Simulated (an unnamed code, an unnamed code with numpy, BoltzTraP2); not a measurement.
# Carriers in LiTlF2 (invented, alpha-NaFeO2 type), part 3 of 4

How do electrons and holes move in LiTlF2 (invented, alpha-NaFeO2 type)? Find the band edges, their curvature and the transport coefficients against doping.

unnamed code; DFT PBEsol, scalar-relativistic, plane waves, PAW.

So far, gap on the ground-state mesh (eV): step 2 (a first look on a coarse mesh) 1.36; step 3 (rough relaxation) 1.52; step 4 (relaxing the structure) 1.44; step 5 (tighter thresholds) 1.44. The relaxed cell has a = 3.248, c = 18.041 Å (conventional setting).

## 7. Locating the extrema

An extremum need not lie on a mesh point. Small steps around each candidate give slope and curvature, and a Newton step moves towards the true extremum.

Contents of input.yaml:

```yaml
crystal:
  lattice:
    - [1.6238469423, 0.9375284693, 6.0137002556]
    - [-1.6238469423, 0.9375284693, 6.0137002556]
    - [0.0, -1.8750569385, 6.0137002556]
  atoms:
    - { symbol: Li, position: [1.0, 0.0, 0.0] }
    - { symbol: Tl, position: [0.5, 0.5, 0.5] }
    - { symbol: F, position: [0.274508195, 0.274508195, 0.274508195] }
    - { symbol: F, position: [0.725491805, 0.725491805, 0.725491805] }
kpoints:
  mp_grid: { grid: [12, 12, 12] }
hamiltonian:
  xc: pbesol
scf:
  occupations: { method: gaussian, width: 0.01 }
  n_extra_bands: 10
output:
  eigenvalues: true
  eigenstates:
    kpoints:
      - [0.055555556, 0.388888889, -0.222222222]
      - [0.071786784, 0.37265766, -0.222222222]
      - [0.06492666, 0.398259993, -0.240964431]
      - [0.115665743, 0.448999076, -0.162112035]
      - [0.073659139, 0.384038048, -0.235474965]
      - [0.060406396, 0.370785306, -0.208969479]
      - [0.109537089, 0.419915998, -0.179717901]
      - [0.024528446, 0.334907356, -0.264726543]
      - [0.104686248, 0.438019581, -0.192970644]
      - [0.019677606, 0.353010939, -0.277979286]
      - [0.039324327, 0.405120118, -0.222222222]
      - [0.046184451, 0.379517785, -0.203480014]
      - [-0.004554632, 0.328778701, -0.28233241]
      - [0.037451972, 0.393739729, -0.208969479]
      - [0.050704715, 0.406992472, -0.235474965]
      - [0.001574023, 0.35786178, -0.264726543]
      - [0.086582665, 0.442870422, -0.179717901]
      - [0.006424863, 0.339758196, -0.251473801]
      - [0.091433505, 0.424766839, -0.166465158]
checkpoint:
  read: start.run
  write: ck
  compress: false
  write_wavefunctions: false
  write_every: 100000
```

Command:

```
$ dft run input.yaml --threads 2 --pin off --max-ram 5120MiB --backend cpu --events-out ev --progress --plain --runs-dir out
```

Numbers of over 12 decimals in the logs are rounded to 6 here.

The log of the run:

```text
[...]
Crystal: 4 atoms, lattice volume = 54.932 Å³
Basis set: ecut = 420 eV, 1095 PW (Γ), FFT grids on a1−a3, a2−a3, a3
Bands: 25, of which v1, the nominal top of the filled ones, is band 15 counted from 1 (14 counted from 0)
Symmetry: 12 space group operations
[...]
k-points: 189 of 1728
[...]
SCF iter   6: F=-13102.591864 eV  HF=-13102.591864 eV  |F-HF|=7.28e-12  |Δ(HF+E_count)|=  5.46e-12  Δρ=2.67e-9  dr2=1.27e-15  ethr=1.00e-12  ⟨swp⟩=1.0  Hψ=10206  notcnv=0
SCF 1 converged in 6 iterations: F = -13102.591864 eV  dr2 = 1.27e-15
[...]
SCF converged after 6 iterations
Free energy (F): -13102.591864 eV
[...]
Internal energy: -13102.591864 eV  (E = F + TS)
E sigma→0 (E₀):  -13102.591864 eV
Fermi energy:    6.099914 eV
[...]
--- Band table (eV; the first three rows and the last of 189) ---
  k-point 0: bands = [... 11 lower, 3.3876, 3.4574, 3.5058, 3.5058, 9.6658, 13.9411, 18.0774, 18.1793, ... 6 higher]
  k-point 1: bands = [... 11 lower, 3.3470, 3.4120, 3.5090, 3.8224, 9.8312, 14.0652, 17.0260, 17.8996, ... 6 higher]
  k-point 2: bands = [... 11 lower, 3.2574, 3.4416, 3.4951, 4.1386, 10.2820, 14.4179, 14.6596, 17.1304, ... 6 higher]
  k-point 188: bands = [... 11 lower, 3.3037, 3.5885, 3.5885, 4.7162, 8.8474, 14.7098, 17.0348, 18.5982, ... 6 higher]
```

The job ended after 6.4 s (2 threads of Intel Xeon Platinum 8259CL at 2.50GHz (Skylake/Cascade Lake), shared host; peak memory 0.53 GiB; 12 s of CPU time).

## 8. Search between mesh points

input.yaml, the sections that differ from step 7:

```yaml
output:
  eigenvalues: true
  eigenstates:
    kpoints:
      - [0.069115823, 0.409014775, -0.211225658]
      - [0.074526233, 0.403604365, -0.211225658]
      - [0.072239525, 0.412138476, -0.217473061]
      - [0.089152552, 0.429051504, -0.191188929]
      - [0.075150351, 0.407397828, -0.215643239]
      - [0.07073277, 0.402980247, -0.206808077]
      - [0.087109668, 0.419357144, -0.197057551]
      - [0.058773454, 0.39102093, -0.225393765]
      - [0.085492721, 0.425391672, -0.201475132]
      - [0.057156507, 0.397055458, -0.229811346]
      - [0.063705414, 0.414425184, -0.211225658]
      - [0.065992122, 0.405891073, -0.204978255]
      - [0.049079094, 0.388978046, -0.231262387]
      - [0.063081296, 0.410631722, -0.206808077]
      - [0.067498876, 0.415049302, -0.215643239]
      - [0.051121979, 0.398672405, -0.225393765]
      - [0.079458193, 0.427008619, -0.197057551]
      - [0.052738926, 0.392637877, -0.220976184]
      - [0.08107514, 0.420974091, -0.19263997]
# crystal, kpoints, hamiltonian, scf, checkpoint: as in step 7
```

The log of the run:

```text
[...]
Crystal: 4 atoms, lattice volume = 54.932 Å³
Basis set: ecut = 420 eV, 1095 PW (Γ), FFT grids on a1−a3, a2−a3, a3
Bands: 25, of which v1, the nominal top of the filled ones, is band 15 counted from 1 (14 counted from 0)
Symmetry: 12 space group operations
[...]
k-points: 189 of 1728
[...]
--- Band table (eV; the first three rows and the last of 189) ---
  k-point 0: bands = [... 11 lower, 3.3876, 3.4574, 3.5058, 3.5058, 9.6658, 13.9411, 18.0774, 18.1793, ... 6 higher]
  k-point 1: bands = [... 11 lower, 3.3470, 3.4120, 3.5090, 3.8224, 9.8312, 14.0652, 17.0260, 17.8996, ... 6 higher]
  k-point 2: bands = [... 11 lower, 3.2574, 3.4416, 3.4951, 4.1386, 10.2820, 14.4179, 14.6596, 17.1304, ... 6 higher]
  k-point 188: bands = [... 11 lower, 3.3037, 3.5885, 3.5885, 4.7162, 8.8474, 14.7098, 17.0348, 18.5982, ... 6 higher]
[key lines of the parts left out:]
SCF converged after 6 iterations
Free energy (F): -13102.591864 eV
Fermi energy:    6.099914 eV
```

The job ended after 6.3 s (2 threads; peak memory 0.53 GiB; 12 s of CPU time).

## 9. Effective masses

The curvature is taken from levels at small steps around each extremum, in 13 directions and at two step lengths.

input.yaml, the sections that differ from step 8:

```yaml
output:
  eigenvalues: true
  eigenstates:
    kpoints:
      - [0.0, -0.5, -0.5]
      - [0.002067546, -0.502067546, -0.5]
      - [0.001193698, -0.498806302, -0.502387397]
      - [0.007656881, -0.492343119, -0.492343119]
      - [0.002306048, -0.500617904, -0.501688144]
      - [0.000617904, -0.502306048, -0.498311856]
      - [0.006876208, -0.496047743, -0.494585768]
      - [-0.003952257, -0.506876208, -0.505414232]
      [... 98 more points cut here ...]
# crystal, kpoints, hamiltonian, scf, checkpoint: as in step 8
```

The log of the run:

```text
[...]
Crystal: 4 atoms, lattice volume = 54.932 Å³
Basis set: ecut = 420 eV, 1095 PW (Γ), FFT grids on a1−a3, a2−a3, a3
Bands: 25, of which v1, the nominal top of the filled ones, is band 15 counted from 1 (14 counted from 0)
Symmetry: 12 space group operations
[...]
k-points: 189 of 1728
[...]
SCF iter   6: F=-13102.591864 eV  HF=-13102.591864 eV  |F-HF|=7.28e-12  |Δ(HF+E_count)|=  5.46e-12  Δρ=2.67e-9  dr2=1.27e-15  ethr=1.00e-12  ⟨swp⟩=1.0  Hψ=10206  notcnv=0
SCF 1 converged in 6 iterations: F = -13102.591864 eV  dr2 = 1.27e-15
[...]
SCF converged after 6 iterations
Free energy (F): -13102.591864 eV
[...]
Internal energy: -13102.591864 eV  (E = F + TS)
E sigma→0 (E₀):  -13102.591864 eV
Fermi energy:    6.099914 eV
[...]
--- Band table (eV; the first three rows and the last of 189) ---
  k-point 0: bands = [... 11 lower, 3.3876, 3.4574, 3.5058, 3.5058, 9.6658, 13.9411, 18.0774, 18.1793, ... 6 higher]
  k-point 1: bands = [... 11 lower, 3.3470, 3.4120, 3.5090, 3.8224, 9.8312, 14.0652, 17.0260, 17.8996, ... 6 higher]
  k-point 2: bands = [... 11 lower, 3.2574, 3.4416, 3.4951, 4.1386, 10.2820, 14.4179, 14.6596, 17.1304, ... 6 higher]
  k-point 188: bands = [... 11 lower, 3.3037, 3.5885, 3.5885, 4.7162, 8.8474, 14.7098, 17.0348, 18.5982, ... 6 higher]
```

Wall time 7.8 s (2 threads); peak memory 0.53 GiB.

This step gave:

| Property | Result |
| --- | --- |
| gap | 1.406 eV |
| least direct gap at the extrema | 1.989 eV |

Principal masses from central differences at 0.008 and 0.03 1/Å; none where several bands meet, where no mass tensor could be fitted or where the gap at the point is too small for a parabola. Band extrema:

```csv
band,point,k1,k2,k3,valleys in the zone,degeneracy,E - E_VBM (eV),direct gap there (eV),m1 (m_e),m2 (m_e),m3 (m_e),DOS mass of one valley (m_e),conductivity mass (m_e),non-parabolicity (1/eV)
conduction,F,0,-0.5,-0.5,3,1,1.406,1.989,0.118,0.604,0.938,0.406,0.268,0.39
valence,"(0.09,0.44,-0.19)",0.0893,0.4382,-0.1856,12,1,0,2.973,0.501,1.17,55.8,3.2,1.05,-
```

Cartesian directions of the cell. Directional masses, by row:

```csv
band,point,branch from the edge,offset from the edge (eV),m along 100 (m_e),m along 010 (m_e),m along 001 (m_e),m along 110 (m_e),m along 101 (m_e),m along 011 (m_e),m along 111 (m_e)
conduction,F,1,0,0.148,0.298,0.935,0.125,0.24,0.424,0.168
valence,"(0.09,0.44,-0.19)",1,0,0.806,0.891,2.05,1.27,0.603,1.83,0.984
```

The refined gap is 1.406 eV, 32 meV under the value on the ground-state mesh, which misses an extremum. Spin–orbit coupling is left out, and with these heavy atoms it can move the edges and change the masses.

## 10. Transport from the interpolated bands

Boltzmann transport with one relaxation time: doping only moves the chemical potential, and τ drops out of the Seebeck and Hall coefficients.

This step: DFT PBEsol, scalar-relativistic, plane waves, PAW (unnamed code with numpy post-processing).

Numbers from this step:

- hole density-of-states mass at 300 K: 5.64 m_e, all valleys
- electron density-of-states mass at 300 K: 0.784 m_e, all valleys; rough where light
- gap used: 1.406 eV

Rigid bands, constant relaxation time; rows that the mesh does not resolve are left out; y agrees with x. Transport, by row, the first 40 of 48 rows:

```csv
T (K),"doping (cm^-3, + holes)",mu - E_VBM (eV),S x (uV/K),S z (uV/K),sigma/tau x (1/(Ω m s)),sigma/tau z (1/(Ω m s)),kappa_e/tau x (W/(m K s)),kappa_e/tau z (W/(m K s)),S² sigma/tau x (W/(m K² s)),S² sigma/tau z (W/(m K² s)),"R_H, B along z (cm³/C)",Lorenz number (1e-8 V²/K²),conductivity mass (m_e),minority/majority carriers,mean S with tau ~ 1/DOS (uV/K)
300,-1.00e21,1.763,-36.5,-11.8,1.19e20,1.42e19,8.67e14,9.52e13,1.58e11,1.98e9,-0.00348,2.42,0.336,8.10e-31,-10.4
300,-3.00e20,1.583,-66.1,-54.2,3.67e19,6.58e18,2.57e14,4.35e13,1.60e11,1.93e10,-0.0116,2.33,0.317,2.90e-27,-37
300,-1.00e20,1.492,-113.3,-106.4,1.26e19,2.51e18,8.41e13,1.56e13,1.62e11,2.84e10,-0.0379,2.2,0.304,2.90e-25,-70.8
300,-3.00e19,1.433,-189,-184.9,3.94e18,7.99e17,2.44e13,4.66e12,1.41e11,2.73e10,-0.136,2.05,0.293,9.30e-24,-137.2
300,-1.00e19,1.396,-273.5,-270.3,1.33e18,2.72e17,7.97e12,1.53e12,9.96e10,1.98e10,-0.42,1.98,0.288,1.20e-22,-217.6
300,-3.00e18,1.362,-373.3,-370.5,4.02e17,8.20e16,2.37e12,4.57e11,5.60e10,1.13e10,-1.42,1.96,0.286,1.50e-21,-315.7
300,-1.00e18,1.332,-466.9,-464.1,1.34e17,2.74e16,7.88e11,1.52e11,2.93e10,5.90e9,-4.26,1.95,0.286,1.40e-20,-408.7
300,-1.00e17,1.272,-664.7,-662,1.34e16,2.74e15,7.87e10,1.52e10,5.94e9,1.20e9,-42.7,1.94,0.285,1.40e-18,-606.4
300,1.00e17,0.2099,873.2,877,3.16e15,1.29e15,1.41e10,6.03e9,2.41e9,9.92e8,47.9,1.5,1.11,1.40e-18,862.1
300,1.00e18,0.1503,674.8,678.6,3.16e16,1.29e16,1.41e11,6.03e10,1.44e10,5.94e9,4.79,1.5,1.11,1.40e-20,663.7
300,3.00e18,0.1219,580.1,583.9,9.49e16,3.87e16,4.23e11,1.81e11,3.19e10,1.32e10,1.6,1.5,1.11,1.60e-21,569
300,1.00e19,0.0905,476.4,480.2,3.16e17,1.29e17,1.41e12,6.05e11,7.18e10,2.98e10,0.478,1.5,1.11,1.40e-22,465.3
300,3.00e19,0.0613,381.8,385.7,9.48e17,3.87e17,4.27e12,1.83e12,1.38e11,5.76e10,0.159,1.51,1.11,1.50e-23,370.7
300,1.00e20,0.0276,278.4,282.4,3.15e18,1.29e18,1.45e13,6.23e12,2.44e11,1.03e11,0.0474,1.55,1.11,1.20e-24,267.3
300,3.00e20,-0.0088,185.3,189.6,9.36e18,3.86e18,4.62e13,1.99e13,3.21e11,1.39e11,0.0154,1.66,1.12,1.00e-25,174.1
300,1.00e21,-0.0707,92.4,97.8,3.00e19,1.27e19,1.76e14,7.72e13,2.56e11,1.22e11,0.00417,1.97,1.16,2.80e-27,78.9
600,-1.00e21,1.753,-70.7,-24.2,1.18e20,1.31e19,1.64e15,1.45e14,5.88e11,7.66e9,-0.00346,2.3,0.34,1.40e-15,-31.3
600,-3.00e20,1.568,-123.3,-96.7,3.65e19,6.04e18,4.88e14,6.41e13,5.55e11,5.66e10,-0.0117,2.19,0.321,1.60e-13,-74.1
600,-1.00e20,1.464,-192.6,-172.7,1.24e19,2.28e18,1.59e14,2.32e13,4.61e11,6.79e10,-0.0367,2.09,0.311,3.70e-12,-134.8
600,-3.00e19,1.383,-284.4,-267.3,3.78e18,7.16e17,4.70e13,7.09e12,3.06e11,5.11e10,-0.126,2.03,0.306,5.90e-11,-221.7
600,-1.00e19,1.32,-375.2,-359,1.27e18,2.42e17,1.56e13,2.37e12,1.79e11,3.12e10,-0.384,2.01,0.304,5.90e-10,-310.8
600,-3.00e18,1.256,-477.5,-461.6,3.82e17,7.29e16,4.66e12,7.13e11,8.70e10,1.55e10,-1.29,2,0.303,6.80e-9,-412.5
600,-1.00e18,1.198,-571.8,-556,1.27e17,2.44e16,1.55e12,2.38e11,4.16e10,7.53e9,-3.86,2,0.303,6.20e-8,-506.6
600,-1.00e17,1.079,-770,-754.3,1.27e16,2.44e15,1.55e11,2.38e10,7.55e9,1.39e9,-38.6,2,0.303,6.20e-6,-704.8
600,1.00e17,0.4594,938,946.6,2.96e15,1.26e15,2.61e10,1.22e10,2.60e9,1.13e9,41.6,1.49,1.18,6.20e-6,919
600,1.00e18,0.3404,739.6,748.2,2.96e16,1.26e16,2.57e11,1.21e11,1.62e10,7.08e9,4.16,1.48,1.18,6.20e-8,721.2
600,3.00e18,0.2835,645,653.5,8.87e16,3.79e16,7.71e11,3.63e11,3.69e10,1.62e10,1.39,1.48,1.18,6.90e-9,626.5
600,1.00e19,0.221,541.3,549.8,2.95e17,1.26e17,2.57e12,1.21e12,8.65e10,3.82e10,0.416,1.48,1.18,6.20e-10,522.8
600,3.00e19,0.1635,446.7,455.2,8.86e17,3.79e17,7.74e12,3.64e12,1.77e11,7.86e10,0.138,1.48,1.18,6.80e-11,428.1
600,1.00e20,0.0989,343.2,351.9,2.94e18,1.26e18,2.60e13,1.22e13,3.46e11,1.56e11,0.0412,1.5,1.18,5.80e-12,324.5
600,3.00e20,0.0353,249.4,258.4,8.74e18,3.78e18,7.97e13,3.76e13,5.44e11,2.52e11,0.0134,1.54,1.19,5.70e-13,230.1
600,1.00e21,-0.0516,150.1,160.1,2.81e19,1.25e19,2.81e14,1.34e14,6.33e11,3.20e11,0.00364,1.69,1.23,3.20e-14,129.1
900,-1.00e21,1.738,-100,-38.3,1.16e20,1.17e19,2.27e15,1.61e14,1.16e12,1.73e10,-0.00346,2.14,0.346,2.20e-10,-55.4
900,-3.00e20,1.541,-169.1,-126.1,3.61e19,5.33e18,6.93e14,6.70e13,1.03e12,8.47e10,-0.0117,2.08,0.327,9.20e-9,-109.3
900,-1.00e20,1.418,-248.4,-212,1.22e19,2.00e18,2.29e14,2.44e13,7.54e11,8.97e10,-0.0359,2.03,0.32,1.30e-7,-182.5
900,-3.00e19,1.311,-345.5,-311.8,3.69e18,6.24e17,6.86e13,7.54e12,4.41e11,6.07e10,-0.122,2.01,0.317,1.80e-6,-276.8
900,-1.00e19,1.221,-438.1,-405.2,1.24e18,2.11e17,2.28e13,2.54e12,2.37e11,3.46e10,-0.367,2,0.315,1.70e-5,-368.5
900,-3.00e18,1.126,-541,-508.3,3.71e17,6.35e16,6.90e12,7.86e11,1.09e11,1.64e10,-1.23,2.01,0.315,1.90e-4,-471.2
900,-1.00e18,1.041,-634.7,-601,1.24e17,2.12e16,2.45e12,3.27e11,4.99e10,7.67e9,-3.67,2.16,0.315,0.0017,-565.3
900,-1.00e17,0.8729,-766.6,-652.7,1.46e16,2.62e15,1.65e12,6.13e11,8.61e9,1.12e9,-30,13.6,-,0.13,-743.5
```

Mean of the diagonal. Table of Seebeck coefficient by p-type doping:

```csv
p-type doping (cm^-3),300 K (μV/K),600 K (μV/K),900 K (μV/K)
1.0e17,874,941,361
1.0e18,676,742,769
3.0e18,581,648,685
1.0e19,478,544,582
3.0e19,383,450,488
1.0e20,280,346,384
3.0e20,187,252,290
1.0e21,94.2,154,189
```

The density of states has structure finer than the step of the table below, so its rows give means over 0.2 eV, whole bins alone (the curve runs from -1.5 to 2.9 eV). Peaks (eV: height): -0.84: 4.39.

Density of states against energy, zero at the valence-band maximum; means over each step:

```csv
energy (eV),density of states (states/eV/cell)
-1.4,0.197
-1.2,0.447
-1.0,1.44
-0.8,3.26
-0.6,1.62
-0.4,1.43
-0.2,1.14
0.0,0.380
0.2,0
0.4,0
0.6,0
0.8,0
1.0,0
1.2,0
1.4,0.0272
1.6,0.163
1.8,0.327
2.0,0.406
2.2,0.427
2.4,0.448
2.6,0.484
2.8,0.527
```

Settings: bands on 18×18×18 points, 3226 star functions (5 a point), sums on 120×120×120; no shift of the gap.

The thermal density-of-states mass of electrons, 0.78 mₑ, agrees with 0.84 mₑ from the curvature and the valley count.

(Part 3 of 4 ends here.)

[Launcher and loader lines and one remark on files are left out of these logs.]

[Logs are printed without paths, hosts, clocks, repeated set-up lines and the standing remarks that a program may print on its own settings, such as how far it seeks lower states.]

[Hosts, paths, dates, database ids (printed as entryN), source tags and the programs' standing remarks are cut or masked in the printed files.]
